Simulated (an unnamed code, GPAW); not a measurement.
**1T-CaCl2 bilayer, AA in an electric field**

Wanted: the out-of-plane polarisability of 1T-CaCl2 bilayer, AA.

Program: GPAW 26.7.0 and the unnamed code. Level of theory: unnamed-code plane waves; layer without images along its normal, relaxation of atoms and in-plane cell, with D3(BJ) dispersion; PAW set soft_1, in the first sound run; inputs show where later runs differ. Results are calculated unless marked as measured.

Most raw output is cut from this account.

### 1. Set-up

The cell holds 6 atoms: 4 Cl and 2 Ca. Its edges and angles: a = 3.762 Å, b = 3.762 Å, c = 23.595 Å, α = 90.0°, β = 90.0°, γ = 120.0°. Regions: layer 1: 1T-CaCl2, 3 atoms (2 Cl and 1 Ca); layer 2: 1T-CaCl2, 3 atoms (2 Cl and 1 Ca). Vacuum lies along c.

### 2. Relaxation

The atoms are relaxed first, since the surface dipole, and with it the work function, follows the positions of the outer layers.

File input.yaml:

```yaml
crystal:
  lattice:
    - [3.762452, 0.0, 0.0]
    - [-1.881226, 3.2583790125, 0.0]
    - [0.0, 0.0, 23.5946283213]
  atoms:
    - { symbol: Cl, position: [0.6666666667, 0.3333333333, 0.2966776973] }
    - { symbol: Ca, position: [0.0, 0.0, 0.3654923893] }
    - { symbol: Cl, position: [0.3333333333, 0.6666666667, 0.4343070813] }
    - { symbol: Cl, position: [0.6666666667, 0.3333333333, 0.5656929187] }
    - { symbol: Ca, position: [0.0, 0.0, 0.6345076107] }
    - { symbol: Cl, position: [0.3333333333, 0.6666666667, 0.7033223027] }
  periodic: [true, true, false]
kpoints:
  mp_grid: { grid: [9, 9, 1] }
hamiltonian:
  xc: pbe
  dispersion: d3bj
  pseudopotentials: { kind: paw, paw: { folder: soft_1 } }
scf:
  occupations: { method: fermi_dirac, width: 0.05 }
relax:
  f_tol: 0.01
  max_steps: 90
  cell: {}
```

Command:

```bash
> dft run input.yaml --threads 4 --pin off --max-ram 8192MiB --backend cpu --events-out ev --progress --plain --runs-dir out
```

The job ended after 29 s (4 threads of Intel Xeon Platinum 8375C at 2.90GHz (Ice Lake), shared host; peak memory 0.97 GiB; 99 s of CPU time).

Step by step:

| step | energy less that of the first step (eV) | largest force component (eV/Å) | volume (Å³) |
| --- | --- | --- | --- |
| 1 | 0.0000 | 0.3346 | 527.03 |
| 2 | -0.3057 | 0.2820 | 575.71 |
| 3 | -0.3993 | 0.0842 | 602.00 |
| 4 | -0.4107 | 0.0414 | 617.01 |
| 5 | -0.4133 | 0.0082 | 618.54 |
| 6 | -0.4134 | 0.0021 | 618.19 |
| 7* | -0.4140 | 0.0021 | 618.19 |

Relaxation steps marked * repeat the geometry before them on a plane-wave basis chosen anew for their cell, so energy and pressure can jump there.

The run keeps the 12 symmetry operations that it works with, so distortions that break them were not tested.

| cell as run | before | after | change |
| --- | --- | --- | --- |
| a (Å) | 3.762 | 4.075 | +8.3 % |
| b (Å) | 3.762 | 4.075 | +8.3 % |

The atoms that moved most (Å, along periodic axes as changes of fractional coordinates times the final cell, across vacuum about the mean position):

```csv
atom,dx,dy,dz,length
Cl6,0.000,0.000,-0.502,0.502
Cl1,0.000,0.000,0.502,0.502
Ca2,0.000,0.000,0.294,0.294
Ca5,0.000,0.000,-0.294,0.294
Cl3,0.000,0.000,0.079,0.079
Cl4,0.000,0.000,-0.079,0.079
```

The relaxed structure:

```xyz
6
Lattice="4.0749 0.0000 0.0000 -2.0374 3.5290 0.0000 0.0000 0.0000 42.9893" Properties=species:S:1:pos:R:3
Cl    2.0374    1.1763    7.5024
Ca    0.0000    0.0000    8.9179
Cl    0.0000    2.3526   10.3258
Cl    2.0374    1.1763   13.2688
Ca    0.0000    0.0000   14.6768
Cl    0.0000    2.3526   16.0922
```

Numbers from this step:

```
free energy         : -7967.1674 eV
gap by band count   : 5.541 eV
symmetry operations : 12
```

The relaxation lowered the energy of the cell by 0.414 eV.

### 3. Plane waves, PBE

The work function is the vacuum plateau of the electrostatic potential less the Fermi level; a dipole layer lets the two faces have plateaus of their own.

This step: GPAW, PAW setups; slab in vacuum (GPAW 26.7.0).

The cell differs from the one that the last finished run ended in (c 42.989 → 22.590 Å).

File run.py:

```python
import json
import numpy as np
from ase import Atoms
from gpaw import GPAW, PW

slab = Atoms(
    ['Cl', 'Ca', 'Cl', 'Cl', 'Ca', 'Cl'],
    positions=[
        [2.03744, 1.17632, 7.00000],
        [-0.00000, 0.00000, 8.41545],
        [0.00000, 2.35264, 9.82340],
        [2.03744, 1.17632, 12.76637],
        [-0.00000, 0.00000, 14.17432],
        [0.00000, 2.35264, 15.58977]],
    cell=[[4.07489, 0.0, -0.0], [-2.03744, 3.52895, 0.0], [-0.0, 0.0, 22.5898]],
    pbc=[True, True, False])

slab.calc = GPAW(mode=PW(400), xc='PBE', kpts={'size': (9, 9, 1), 'gamma': True},
                 occupations={'name': 'fermi-dirac', 'width': 0.05}, nbands='160%',
                 convergence={'density': 1e-05}, maxiter=200,
                 poissonsolver={'dipolelayer': 'xy'},
                 symmetry={'tolerance': 1e-3}, txt='slab.txt')
result = {}
energy = slab.get_potential_energy()
fermi = slab.calc.get_fermi_level()
v = slab.calc.get_electrostatic_potential().mean((0, 1)) - fermi
n = slab.calc.get_pseudo_density().mean((0, 1))
L = slab.cell[2, 2]
z = np.arange(len(v)) * L / len(v)
low, high = slab.positions[:, 2].min(), slab.positions[:, 2].max()
below, above = np.interp([low - 4.8, high + 4.8], z, v)
slopes = [np.interp(x, z, np.gradient(v, z)) for x in (low - 4.8, high + 4.8)]
eps = np.array([[slab.calc.get_eigenvalues(k, s) for k in range(len(slab.calc.get_ibz_k_points()))]
                for s in range(slab.calc.get_number_of_spins())]) - fermi
top, bottom = eps[eps < 0].max(), eps[eps > 0].min()
dipole = slab.get_dipole_moment()[2]
print(f'energy {energy:.4f} eV, Fermi level {fermi:.4f} eV, dipole {dipole:.5f} e A')
print(f'potential 4.8 A off the faces, from the Fermi level: lower {below:.4f} eV, upper {above:.4f} eV')
print(f'slope of the potential there: lower {slopes[0]:.5f}, upper {slopes[1]:.5f} eV/A')
print(f'nearest levels on the mesh: {top:.4f} and {bottom:.4f} eV')
print('magnetic moment', round(slab.get_magnetic_moment(), 3))
result.update(energy=energy, fermi=fermi, dipole=dipole, below=below, above=above, slopes=slopes, edges=[top, bottom],
              z=z.tolist(), v=v.tolist(), n=n.tolist(), positions=slab.positions.tolist(),
              forces=slab.get_forces(apply_constraint=False).tolist(), moments=slab.get_magnetic_moments().tolist())
json.dump(result, open('result.json', 'w'))
```

Command:

```bash
> OMP_NUM_THREADS=1 OPENBLAS_NUM_THREADS=1 python run.py
```

This step gave:

```
dipole along the normal                    : -5.90e-4 e·Å
levels nearest the Fermi level on the mesh : -2.632, 2.910 eV from the Fermi level
upper work function                        : 5.411 eV
lower work function                        : 5.403 eV
upper ionisation energy                    : 8.043 eV
```

Electrostatic potential energy of an electron (without an applied field's), less the Fermi level, planar mean against z:

| z (Å) | electrostatic potential energy of an electron (without an applied field's), less the Fermi level, planar mean (eV) |
| --- | --- |
| 0.0 | 5.41 |
| 0.5 | 5.40 |
| 1.0 | 5.40 |
| 1.5 | 5.40 |
| 2.0 | 5.40 |
| 2.5 | 5.40 |
| 3.0 | 5.40 |
| 3.5 | 5.40 |
| 4.0 | 5.40 |
| 4.5 | 5.40 |
| 5.0 | 5.36 |
| 5.5 | 5.18 |
| 6.0 | 4.23 |
| 6.5 | -0.605 |
| 7.0 | -10.5 |
| 7.5 | -4.04 |
| 8.0 | -5.65 |
| 8.5 | -9.58 |
| 9.0 | -3.90 |
| 9.5 | -6.56 |
| 10.0 | -8.09 |
| 10.5 | 1.90 |
| 11.0 | 4.63 |
| 11.5 | 4.77 |
| 12.0 | 2.77 |
| 12.5 | -5.88 |
| 13.0 | -8.17 |
| 13.5 | -3.43 |
| 14.0 | -8.80 |
| 14.5 | -6.86 |
| 15.0 | -3.43 |
| 15.5 | -10.2 |
| 16.0 | -2.38 |
| 16.5 | 3.82 |
| 17.0 | 5.12 |
| 17.5 | 5.36 |
| 18.0 | 5.40 |
| 18.5 | 5.41 |
| 19.0 | 5.41 |
| 19.5 | 5.41 |
| 20.0 | 5.41 |
| 20.5 | 5.41 |
| 21.0 | 5.41 |
| 21.5 | 5.41 |
| 22.0 | 5.41 |

The pseudo valence density, planar mean oscillates, so the rows of the table below give means over windows of 1.08 Å about each position, cut where the curve ends. Its maxima inside the range that stand out by 2 % of the span (Å: e/Å³): 7.3: 0.361, 8.4: 0.679, 9.5: 0.360, 13.1: 0.360, 14.2: 0.679, 15.3: 0.361. Its minima: 7.7: 0.310, 9.0: 0.320, 11.4: 0.0318, 13.6: 0.320, 14.8: 0.310.

Table of pseudo valence density, planar mean by z; means over each step:

```
z (Å)  pseudo valence density, planar mean (e/Å³)
 2.70                                      2.2e-6
 3.78                                      7.6e-5
 4.86                                     0.00277
 5.94                                      0.0885
 7.02                                       0.327
 8.10                                       0.482
 9.18                                       0.372
10.26                                       0.251
11.34                                      0.0533
12.42                                       0.271
13.50                                       0.392
14.58                                       0.461
15.66                                       0.318
16.74                                      0.0705
17.82                                     0.00209
18.90                                      5.8e-5
```

Force by atom:

| atom | x (eV/Å) | y (eV/Å) | z (eV/Å) | size |
| --- | --- | --- | --- | --- |
| Cl1 | 0.0000 | 0.0000 | -0.0818 | 0.0818 |
| Ca2 | 0.0000 | 0.0000 | -0.0480 | 0.0480 |
| Cl3 | 0.0000 | 0.0000 | 0.0044 | 0.0044 |
| Cl4 | 0.0000 | 0.0000 | -0.0044 | 0.0044 |
| Ca5 | 0.0000 | 0.0000 | 0.0480 | 0.0480 |
| Cl6 | 0.0000 | 0.0000 | 0.0818 | 0.0818 |

The layer is gapped, so the Fermi level lies somewhere inside the gap, set by smearing and numerics, and these work functions are no property of the material; the band edges below the vacuum level are. The potential is flat to 3.6e-5 eV/Å where it is read, so the vacuum is wide enough. The geometry is the other program's minimum (found with a dispersion term); here the largest force on a free atom is 0.082 eV/Å.

### 4. Field on

A uniform field along the normal polarises the slab; the atoms stay fixed, so this is the electronic response alone.

run.py, as its differences from that of step 3:

```diff
@@ -4,2 +4,3 @@
 from gpaw import GPAW, PW
+from gpaw.external import ConstantElectricField
 
@@ -21,2 +22,3 @@
                  poissonsolver={'dipolelayer': 'xy'},
+                 external=ConstantElectricField(-0.2, [0, 0, 1]),
                  symmetry={'tolerance': 1e-3}, txt='slab.txt')
```

This step gave:

```
dipole along the normal                                         : -0.1134 e·Å
levels nearest the Fermi level on the mesh                      : -2.262, 3.025 eV from the Fermi level
potential below the slab, the applied field's own ramp left out : 4.967 eV from the Fermi level
potential above the slab, the applied field's own ramp left out : 6.394 eV from the Fermi level
```

The electrostatic potential energy of an electron (without an applied field's), less the Fermi level, planar mean by z:

z (Å), electrostatic potential energy of an electron (without an applied field's), less the Fermi level, planar mean (eV) and a bar from the least value:
```
      0.0        5.7 #############################
      0.5        5.0 ############################
      1.0        5.0 ############################
      1.5        5.0 ############################
      2.0        5.0 ############################
      2.5        5.0 ############################
      3.0        5.0 ############################
      3.5        5.0 ############################
      4.0        5.0 ############################
      4.5        5.0 ###########################
      5.0        4.9 ###########################
      5.5        4.8 ###########################
      6.0        3.8 ##########################
      6.5       -1.0 #################
      7.0      -10.8 
      7.5       -4.2 ###########
      8.0       -5.8 #########
      8.5       -9.6 ##
      9.0       -3.9 ############
      9.5       -6.5 #######
     10.0       -7.9 #####
     10.5        2.1 #######################
     11.0        4.9 ###########################
     11.5        5.1 ############################
     12.0        3.1 ########################
     12.5       -5.5 #########
     13.0       -7.7 #####
     13.5       -2.9 ##############
     14.0       -8.2 ####
     14.5       -6.2 ########
     15.0       -2.7 ##############
     15.5       -9.4 ##
     16.0       -1.5 ################
     16.5        4.8 ###########################
     17.0        6.1 #############################
     17.5        6.3 ##############################
     18.0        6.4 ##############################
     18.5        6.4 ##############################
     19.0        6.4 ##############################
     19.5        6.4 ##############################
     20.0        6.4 ##############################
     20.5        6.4 ##############################
     21.0        6.4 ##############################
     21.5        6.4 ##############################
     22.0        6.4 ##############################
```

Force by atom:

| atom | x (eV/Å) | y (eV/Å) | z (eV/Å) | size |
| --- | --- | --- | --- | --- |
| Cl1 | 0.000 | 0.000 | -0.020 | 0.020 |
| Ca2 | 0.000 | 0.000 | -0.175 | 0.175 |
| Cl3 | 0.000 | 0.000 | 0.070 | 0.070 |
| Cl4 | 0.000 | 0.000 | 0.058 | 0.058 |
| Ca5 | 0.000 | 0.000 | -0.079 | 0.079 |
| Cl6 | 0.000 | 0.000 | 0.147 | 0.147 |

The dipole is now -0.113 e Å, against -5.9e-4 in the run without a field.

### 5. Field on

run.py, as its differences from that of step 4:

```diff
@@ -22,3 +22,3 @@
                  poissonsolver={'dipolelayer': 'xy'},
-                 external=ConstantElectricField(-0.2, [0, 0, 1]),
+                 external=ConstantElectricField(-0.1, [0, 0, 1]),
                  symmetry={'tolerance': 1e-3}, txt='slab.txt')
```

This step gave:

```
dipole along the normal                                         : -0.05671 e·Å
levels nearest the Fermi level on the mesh                      : -2.328, 3.129 eV from the Fermi level
potential below the slab, the applied field's own ramp left out : 5.327 eV from the Fermi level
potential above the slab, the applied field's own ramp left out : 6.040 eV from the Fermi level
```

The electrostatic potential energy of an electron (without an applied field's), less the Fermi level, planar mean oscillates, so the rows of the table below give means over windows of 1 Å about each position, cut where the curve ends. Its maxima inside the range that stand out by 2 % of the span (Å: eV): 7.6: -3.15, 9.1: -3.11, 11.3: 5.17, 13.4: -2.86, 15.0: -2.69. Its minima: 7.0: -10.5, 8.4: -9.70, 9.8: -10.4, 12.8: -10.3, 14.2: -9.35, 15.6: -9.96.

Electrostatic potential energy of an electron (without an applied field's), less the Fermi level, planar mean against z; means over each step:

| z (Å) | electrostatic potential energy of an electron (without an applied field's), less the Fermi level, planar mean (eV) |
| --- | --- |
| 0 | 5.46 |
| 1 | 5.33 |
| 2 | 5.33 |
| 3 | 5.33 |
| 4 | 5.32 |
| 5 | 5.26 |
| 6 | 3.54 |
| 7 | -6.80 |
| 8 | -6.08 |
| 9 | -5.33 |
| 10 | -5.60 |
| 11 | 4.48 |
| 12 | 1.93 |
| 13 | -6.60 |
| 14 | -6.90 |
| 15 | -4.90 |
| 16 | -2.51 |
| 17 | 5.57 |
| 18 | 6.02 |
| 19 | 6.04 |
| 20 | 6.04 |
| 21 | 6.04 |
| 22 | 6.00 |

Force by atom:

```csv
atom,x (eV/Å),y (eV/Å),z (eV/Å),size
Cl1,0.000,0.000,-0.051,0.051
Ca2,0.000,0.000,-0.112,0.112
Cl3,0.000,0.000,0.037,0.037
Cl4,0.000,0.000,0.027,0.027
Ca5,0.000,0.000,-0.016,0.016
Cl6,0.000,0.000,0.114,0.114
```

The dipole is now -0.0567 e Å, against -5.9e-4 in the run without a field.

### 6. Field on

run.py, as its differences from that of step 5:

```diff
@@ -22,3 +22,3 @@
                  poissonsolver={'dipolelayer': 'xy'},
-                 external=ConstantElectricField(-0.1, [0, 0, 1]),
+                 external=ConstantElectricField(-0.05, [0, 0, 1]),
                  symmetry={'tolerance': 1e-3}, txt='slab.txt')
```

The electrostatic potential energy of an electron (without an applied field's), less the Fermi level, planar mean by z:

```csv
z (Å),"electrostatic potential energy of an electron (without an applied field's), less the Fermi level, planar mean (eV)"
0.0,5.69
0.5,5.52
1.0,5.52
1.5,5.52
2.0,5.51
2.5,5.51
3.0,5.51
3.5,5.51
4.0,5.51
4.5,5.51
5.0,5.47
5.5,5.30
6.0,4.35
6.5,-0.472
7.0,-10.3
7.5,-3.88
8.0,-5.46
8.5,-9.38
9.0,-3.69
9.5,-6.33
10.0,-7.83
10.5,2.17
11.0,4.91
11.5,5.06
12.0,3.07
12.5,-5.57
13.0,-7.84
13.5,-3.08
14.0,-8.43
14.5,-6.48
15.0,-3.03
15.5,-9.78
16.0,-1.95
16.5,4.27
17.0,5.57
17.5,5.81
18.0,5.86
18.5,5.87
19.0,5.87
19.5,5.87
20.0,5.87
20.5,5.87
21.0,5.87
21.5,5.87
22.0,5.87
```

### 7. Field on

run.py, as its differences from that of step 6:

```diff
@@ -22,3 +22,3 @@
                  poissonsolver={'dipolelayer': 'xy'},
-                 external=ConstantElectricField(-0.05, [0, 0, 1]),
+                 external=ConstantElectricField(0.05, [0, 0, 1]),
                  symmetry={'tolerance': 1e-3}, txt='slab.txt')
```

### 8. Field on

run.py, as its differences from that of step 7:

```diff
@@ -22,3 +22,3 @@
                  poissonsolver={'dipolelayer': 'xy'},
-                 external=ConstantElectricField(0.05, [0, 0, 1]),
+                 external=ConstantElectricField(0.1, [0, 0, 1]),
                  symmetry={'tolerance': 1e-3}, txt='slab.txt')
```

The electrostatic potential energy of an electron (without an applied field's), less the Fermi level, planar mean oscillates, so the rows of the table below give means over windows of 1 Å about each position, cut where the curve ends. Its maxima inside the range that stand out by 2 % of the span (Å: eV): 0.6: 6.04, 7.6: -2.69, 9.1: -2.86, 11.3: 5.17, 13.4: -3.11, 15.0: -3.15. Its minima: 7.0: -9.96, 8.4: -9.35, 9.8: -10.3, 12.8: -10.4, 14.2: -9.70, 15.6: -10.5.

The electrostatic potential energy of an electron (without an applied field's), less the Fermi level, planar mean by z; means over each step:

```
z (Å)  electrostatic potential energy of an electron (without an applied field's), less the Fermi level, planar mean (eV)
    0                                                                                                                5.91
    1                                                                                                                6.04
    2                                                                                                                6.04
    3                                                                                                                6.04
    4                                                                                                                6.04
    5                                                                                                                5.97
    6                                                                                                                4.21
    7                                                                                                               -6.25
    8                                                                                                               -5.68
    9                                                                                                               -5.05
   10                                                                                                               -5.47
   11                                                                                                                4.50
   12                                                                                                                1.87
   13                                                                                                               -6.79
   14                                                                                                               -7.23
   15                                                                                                               -5.36
   16                                                                                                               -3.12
   17                                                                                                                4.87
   18                                                                                                                5.31
   19                                                                                                                5.33
   20                                                                                                                5.33
   21                                                                                                                5.33
   22                                                                                                                5.36
```

The dipole is now 0.0567 e Å, against -5.9e-4 in the run without a field.

[end of part 1 of 2]

[Logs are printed without paths, hosts, clocks, repeated set-up lines and the standing remarks that a program may print on its own settings, such as how far it seeks lower states.]

[Hosts, paths, dates, database ids (printed as entryN), source tags and the programs' standing remarks are cut or masked in the printed files.]
